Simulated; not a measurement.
**SiC (F-43m): P_Si, q = −1**

Aim: the structure, spin and electronic states of P_Si in SiC (F-43m) with charge −1. The model is a cell of 54 host atoms with 1 Si taken out and 1 P put in.

Method: plane-wave PAW DFT, r2SCAN, HSE06 and PBE0; relaxation and single points of a defect supercell at fixed charge in a uniform background.

This is a report of a sequence of runs, with most program output left out.

In doubt: a hybrid run on one k-point (step 3), which bears on gaps, levels and energies; the hybrid run may have settled on a false gap or state (step 5), so the values of those runs are not to be relied on.

**1. The starting structure**

The cell holds 54 atoms: 26 Si, 27 C and 1 P. Its edges and angles: a = 9.242 Å, b = 9.242 Å, c = 9.242 Å, α = 60.0°, β = 60.0°, γ = 60.0°. It derives from SiC (space group F-43m). Nearest the centre at fractional (0.333, 0.667, 0.667): P35 at 0.00 Å, C30 at 1.89 Å, C34 at 1.89 Å, C36 at 1.89 Å, C18 at 1.89 Å, Si25 at 3.08 Å, Si23 at 3.08 Å, Si13 at 3.08 Å. The cell carries charge −1.

Structure file:

```xyz
54
Lattice="0.0000 6.5349 6.5349 6.5349 0.0000 6.5349 6.5349 6.5349 0.0000" Properties=species:S:1:pos:R:3 pbc="T T T"
Si    0.0000    0.0000    0.0000
C     1.0891    1.0891    1.0891
Si    2.1783    2.1783    0.0000
C     3.2674    3.2674    1.0891
Si    4.3566    4.3566    0.0000
C     5.4457    5.4457    1.0891
Si    2.1783    0.0000    2.1783
C     3.2674    1.0891    3.2674
Si    4.3566    2.1783    2.1783
C     5.4457    3.2674    3.2674
Si    6.5349    4.3566    2.1783
C     7.6240    5.4457    3.2674
Si    4.3566    0.0000    4.3566
C     5.4457    1.0891    5.4457
Si    6.5349    2.1783    4.3566
C     7.6240    3.2674    5.4457
Si    8.7132    4.3566    4.3566
C     9.8023    5.4457    5.4457
Si    0.0000    2.1783    2.1783
C     1.0891    3.2674    3.2674
Si    2.1783    4.3566    2.1783
C     3.2674    5.4457    3.2674
Si    4.3566    6.5349    2.1783
C     5.4457    7.6240    3.2674
Si    2.1783    2.1783    4.3566
C     3.2674    3.2674    5.4457
Si    4.3566    4.3566    4.3566
C     5.4457    5.4457    5.4457
Si    6.5349    6.5349    4.3566
C     7.6240    7.6240    5.4457
Si    4.3566    2.1783    6.5349
C     5.4457    3.2674    7.6240
Si    6.5349    4.3566    6.5349
C     7.6240    5.4457    7.6240
P     8.7132    6.5349    6.5349
C     9.8023    7.6240    7.6240
Si    0.0000    4.3566    4.3566
C     1.0891    5.4457    5.4457
Si    2.1783    6.5349    4.3566
C     3.2674    7.6240    5.4457
Si    4.3566    8.7132    4.3566
C     5.4457    9.8023    5.4457
Si    2.1783    4.3566    6.5349
C     3.2674    5.4457    7.6240
Si    4.3566    6.5349    6.5349
C     5.4457    7.6240    7.6240
Si    6.5349    8.7132    6.5349
C     7.6240    9.8023    7.6240
Si    4.3566    4.3566    8.7132
C     5.4457    5.4457    9.8023
Si    6.5349    6.5349    8.7132
C     7.6240    7.6240    9.8023
Si    8.7132    8.7132    8.7132
C     9.8023    9.8023    9.8023
```

Known beforehand: the electronic dielectric constant, 7.06, and the static one, 10.43, computed on the host (DFPT, PBEsol, on the r2SCAN cell), and a cell off the functional's own equilibrium shifts the ionic part.

The cell's shortest repeat is 9.2 Å.

**2. Geometry, r2SCAN**

Each atom starts 0.05 Å or so off its site in a random direction: a symmetric start keeps its symmetry, and would miss off-centre moves and Jahn–Teller distortions. Forces are taken on a 2×2×2 shifted mesh. The cell holds 1 electron more than the neutral one, with a uniform background that keeps it neutral on the whole.

Input file qm1.relax/input.yaml:

```yaml
crystal:
  lattice:
    - [0.0, 2.17829624, 2.17829624]
    - [2.17829624, 0.0, 2.17829624]
    - [2.17829624, 2.17829624, 0.0]
  atoms:
    - { symbol: Si, position: [0.0, 0.0, 0.0] }
    - { symbol: C, position: [0.25, 0.25, 0.25] }
  supercell: [3, 3, 3]
  defects: [{ substitution: { at: 34, symbol: P } }]
total_charge: -1
basis:
  ecutwfc: 500
  xc_grid: 2
hamiltonian:
  xc: r2scan
  pseudopotentials: { kind: paw, paw: { folder: soft_1 } }
kpoints:
  mp_grid: { grid: [2, 2, 2], shift: [0.5, 0.5, 0.5] }
scf:
  occupations: { method: fixed }
  max_iter: 60
output:
  forces: true
  charged_corrections:
    epsilon: 7.06
    static_epsilon: 10.43
    defect_position: [0.333333, 0.666667, 0.666667]
relax:
  f_tol: 0.02
  max_steps: 60
  random_displacement: { amplitude: 0.05, seed: 6994 }
checkpoint:
  write: "../qm1.relax.run"
  compress: false
  write_wavefunctions: true
  write_every: 100000
```

Command:

```
$ dft run input.yaml --threads 8 --pin off --max-ram 18841MiB --backend cpu --events-out ev --progress --plain --runs-dir out
```

Elapsed: 95 s, on 8 threads of Arm Neoverse V2, shared host; peak memory 2.8 GiB.

The steps of the relaxation:

| step | energy less that of the first step (eV) | largest force component (eV/Å) |
| --- | --- | --- |
| 1 | 0.0000 | 2.3111 |
| 2 | -1.5637 | 1.3821 |
| 3 | -2.1113 | 0.2475 |
| 4 | -2.1239 | 0.1845 |
| 5 | -2.1274 | 0.0588 |
| 6 | -2.1283 | 0.0533 |
| 7 | -2.1286 | 0.0740 |
| 8 | -2.1296 | 0.0373 |
| 9 | -2.1301 | 0.0242 |
| 10 | -2.1293 | 0.0767 |
| 11 | -2.1305 | 0.0133 |

Relaxation step 10 was tried and not accepted.

The atoms that moved most (Å, from the sites as typed, ahead of the random displacement, the mean shift of all atoms taken out):

| atom | dx | dy | dz | length |
| --- | --- | --- | --- | --- |
| C36 | -0.035 | -0.036 | -0.035 | 0.061 |
| C34 | 0.030 | 0.030 | -0.027 | 0.051 |
| C18 | -0.027 | 0.030 | 0.030 | 0.051 |
| C30 | 0.030 | -0.027 | 0.030 | 0.051 |
| Si17 | -0.022 | -0.003 | -0.003 | 0.022 |
| Si33 | -0.003 | -0.003 | -0.022 | 0.022 |
| Si29 | -0.003 | -0.022 | -0.002 | 0.022 |
| Si53 | -0.020 | 0.005 | 0.005 | 0.022 |

The largest force component ends at 0.0133 eV/Å, within the tolerance of 0.02 eV/Å. The energy fell by 2.13 eV, counted from the randomly displaced start.

Neighbours of P35 at the end:

| atom | distance (Å) |
| --- | --- |
| C30 | 1.831 |
| C34 | 1.831 |
| C18 | 1.831 |
| C36 | 1.840 |
| Si29 | 3.072 |
| Si33 | 3.072 |
| Si17 | 3.072 |
| Si47 | 3.087 |
| Si25 | 3.087 |
| Si51 | 3.088 |
| Si13 | 3.088 |
| Si21 | 3.088 |
| Si5 | 3.089 |
| Si53 | 3.099 |
| Si31 | 3.099 |
| Si23 | 3.100 |

**3. Geometry, HSE06**

A change of functional changes the forces, most of all where a carrier localises, so the structure is relaxed again under HSE06.

The sampling is now one point at (¼, ¼, ¼).

Input file qm1.hrelax/input.yaml:

```yaml
crystal:
  checkpoint: "../qm1.relax.run"
  host: checkpoint
total_charge: -1
basis:
  ecutwfc: 420
  xc_grid: 2
hamiltonian:
  xc: hse06
  pseudopotentials: { kind: paw, paw: { folder: soft_1 } }
kpoints:
  mp_grid: { grid: [1, 1, 1], shift: [0.25, 0.25, 0.25] }
scf:
  occupations: { method: fixed }
  max_iter: 60
output:
  forces: true
  charged_corrections:
    epsilon: 7.06
    static_epsilon: 10.43
    defect_position: [0.333333, 0.666667, 0.666667]
relax:
  f_tol: 0.03
  max_steps: 40
  escape_saddle: false
checkpoint:
  write: "../qm1.hrelax.run"
  compress: false
  write_wavefunctions: true
  write_every: 100000
```

The job ended after 89 s (8 threads; peak memory 1.3 GiB; 11 min of CPU time).

Relaxation path:

| step | energy less that of the first step (eV) | largest force component (eV/Å) |
| --- | --- | --- |
| 1 | 0.0000 | 0.4669 |
| 2 | -0.0742 | 0.2036 |
| 3 | -0.0865 | 0.0725 |
| 4 | -0.0880 | 0.0269 |

The atoms that moved most (Å):

| atom | dx | dy | dz | length |
| --- | --- | --- | --- | --- |
| P35 | -0.024 | -0.025 | -0.025 | 0.043 |
| C36 | -0.016 | -0.016 | -0.016 | 0.028 |
| Si33 | 0.012 | 0.012 | -0.018 | 0.025 |
| Si29 | 0.012 | -0.018 | 0.012 | 0.025 |
| Si17 | -0.018 | 0.012 | 0.012 | 0.025 |
| Si9 | -0.013 | -0.013 | -0.013 | 0.022 |
| Si49 | 0.005 | -0.013 | 0.005 | 0.015 |
| Si41 | 0.005 | 0.005 | -0.013 | 0.015 |

The largest force component ends at 0.0269 eV/Å, within the tolerance of 0.03 eV/Å. The energy fell by 0.09 eV.

Neighbours of P35 at the end:

| atom | distance (Å) |
| --- | --- |
| C30 | 1.822 |
| C34 | 1.822 |
| C18 | 1.823 |
| C36 | 1.855 |
| Si33 | 3.020 |
| Si29 | 3.020 |
| Si17 | 3.020 |
| Si25 | 3.084 |
| Si13 | 3.084 |
| Si47 | 3.084 |
| Si51 | 3.084 |
| Si21 | 3.084 |
| Si5 | 3.084 |
| Si31 | 3.132 |
| Si53 | 3.133 |
| Si23 | 3.133 |

**4. Single point**

The relaxed structure is kept and the sampling changed to a 2×2×2 shifted mesh. This run also reports how far each state near the gap is spread.

The sampling is now a 2×2×2 shifted mesh.

Input file qm1.hyb/input.yaml:

```yaml
crystal:
  checkpoint: "../qm1.hrelax.run"
  host: checkpoint
total_charge: -1
basis:
  ecutwfc: 420
  xc_grid: 2
hamiltonian:
  xc: hse06
  pseudopotentials: { kind: paw, paw: { folder: soft_1 } }
kpoints:
  mp_grid: { grid: [2, 2, 2], shift: [0.5, 0.5, 0.5] }
scf:
  occupations: { method: fixed }
  max_iter: 60
output:
  forces: true
  charged_corrections:
    epsilon: 7.06
    static_epsilon: 10.43
    defect_position: [0.333333, 0.666667, 0.666667]
  eigenvalues: true
  eigenstates: { localisation: true }
  populations: true
checkpoint:
  read: "../qm1.hrelax.run"
  write: "../qm1.hyb.run"
  compress: false
  write_wavefunctions: false
  write_every: 100000
```

Wall time 2.7 min (8 threads); peak memory 7.5 GiB.

Under HSE06 at a 2×2×2 shifted mesh the largest force component on this structure is 0.53 eV/Å, so it isn't at rest in these settings.

From eigenstates.tsv, first k-point; energies on the run's zero. The participation number counts the atoms that a state is spread over, of 54; bands count from 0.

| spin | band | energy (eV) | occupation | participation | largest share on | share |
| --- | --- | --- | --- | --- | --- | --- |
| both | 103 | 8.113 | 2.00 | 38.0 | C10 | 0.05 |
| both | 104 | 8.184 | 2.00 | 41.1 | C4 | 0.04 |
| both | 105 | 8.184 | 2.00 | 41.1 | C50 | 0.04 |
| both | 106 | 8.735 | 2.00 | 39.1 | C2 | 0.04 |
| both | 107 | 8.736 | 2.00 | 39.1 | C44 | 0.04 |
| both | 108 | 11.901 | 2.00 | 45.7 | P35 | 0.06 |
| both | 109 | 12.210 | 0.00 | 48.9 | P35 | 0.04 |
| both | 110 | 12.211 | 0.00 | 48.9 | P35 | 0.04 |
| both | 111 | 12.707 | 0.00 | 43.9 | P35 | 0.05 |
| both | 112 | 12.989 | 0.00 | 49.5 | Si5 | 0.03 |
| both | 113 | 12.990 | 0.00 | 49.5 | Si13 | 0.03 |

Under HSE06 at the first k-point of a 2×2×2 shifted mesh, the highest filled state is spread over 46 of 54 atoms, and the lowest empty one, 0.31 eV above it, is spread over 49 of 54 atoms.

Valence electrons by atom (Löwdin), nearest atoms first, with the excess over far atoms of the same element, which can also hold differences between inequivalent host sites (the log counts sites from 0):

| atom | distance from the centre (Å) | electrons | excess |
| --- | --- | --- | --- |
| P35 | 0.07 | 3.759 | - |
| C36 | 1.79 | 4.917 | -0.050 |
| C18 | 1.84 | 4.914 | -0.052 |
| C30 | 1.84 | 4.914 | -0.052 |
| C34 | 1.85 | 4.914 | -0.052 |
| Si17 | 3.07 | 3.001 | 0.011 |
| Si29 | 3.07 | 3.001 | 0.011 |
| Si31 | 3.08 | 3.003 | 0.013 |

**5. Single point, PBE0**

PBE0 on the same structure is run to see how far the result rests on the functional.

qm1.hyb2/input.yaml, as its differences from qm1.hyb/input.yaml of step 4:

```diff
@@ -8,3 +8,3 @@
 hamiltonian:
-  xc: hse06
+  xc: pbe0
   pseudopotentials: { kind: paw, paw: { folder: soft_1 } }
@@ -22,7 +22,5 @@
   eigenvalues: true
-  eigenstates: { localisation: true }
-  populations: true
 checkpoint:
   read: "../qm1.hrelax.run"
-  write: "../qm1.hyb.run"
+  write: "../qm1.hyb2.run"
   compress: false
```

Wall time 2.8 min (8 threads); peak memory 7.5 GiB; 21 min of CPU time.

Under PBE0 at a 2×2×2 shifted mesh the largest force component on this structure is 0.51 eV/Å, so it isn't at rest in these settings. Filled and empty levels lie 0.79 eV apart.

**6. Results**

```json
{
  "charge": "−1",
  "total moment": "none, the run has no spin polarisation",
  "energy gained in the first finished relaxation of this state as set up": "2.13 eV, from the randomly displaced start",
  "largest displacement from the ideal sites (HSE06)": "0.09 Å, counted against the far atoms",
  "neighbours of P35 (HSE06)": "C 1.82, C 1.82, C 1.82, C 1.86, Si 3.02, Si 3.02, Si 3.02 Å",
  "move of P35 off its site": "0.06 Å",
  "highest filled state at the first k-point": "spread over 46 of 54 atoms",
  "lowest empty state at the first k-point": "0.31 eV above it, spread over 49 of 54 atoms"
}
```

**Reading.** At charge −1 the cell relaxes by 2.13 eV from its start (a figure that depends in part on that start) in its first finished relaxation; after the last one (HSE06) atoms stand up to 0.09 Å from the ideal sites; at the first k-point the highest filled state is spread over 46 of 54 atoms and the lowest empty one lies 0.31 eV above it. The energy fell by 2.130 eV from the randomly displaced start; against the sites as typed, C36 ends farthest off, by 0.06 Å, once the mean shift is taken out. Under HSE06, first to last step the energy falls by 0.088 eV; the largest move, 0.043 Å, is that of P35. Under HSE06 at a 2×2×2 shifted mesh the largest force component on this structure is 0.53 eV/Å, so it isn't at rest in these settings. What this leaves open: the structures are those of HSE06; force components of up to 0.51 eV/Å remain in a run at the final settings.

[Logs are printed without paths, hosts, clocks, repeated set-up lines and the standing remarks that a program may print on its own settings, such as how far it seeks lower states.]

[Hosts, paths, dates, database ids (printed as entryN), source tags and the programs' standing remarks are cut or masked in the printed files.]

[A defect's name tells the site on which it was built; relaxed atoms can leave that site.]

[For some hosts the program warned that the k-mesh of the response run may be too coarse for force constants and the static dielectric constant; such warnings are not shown here.]
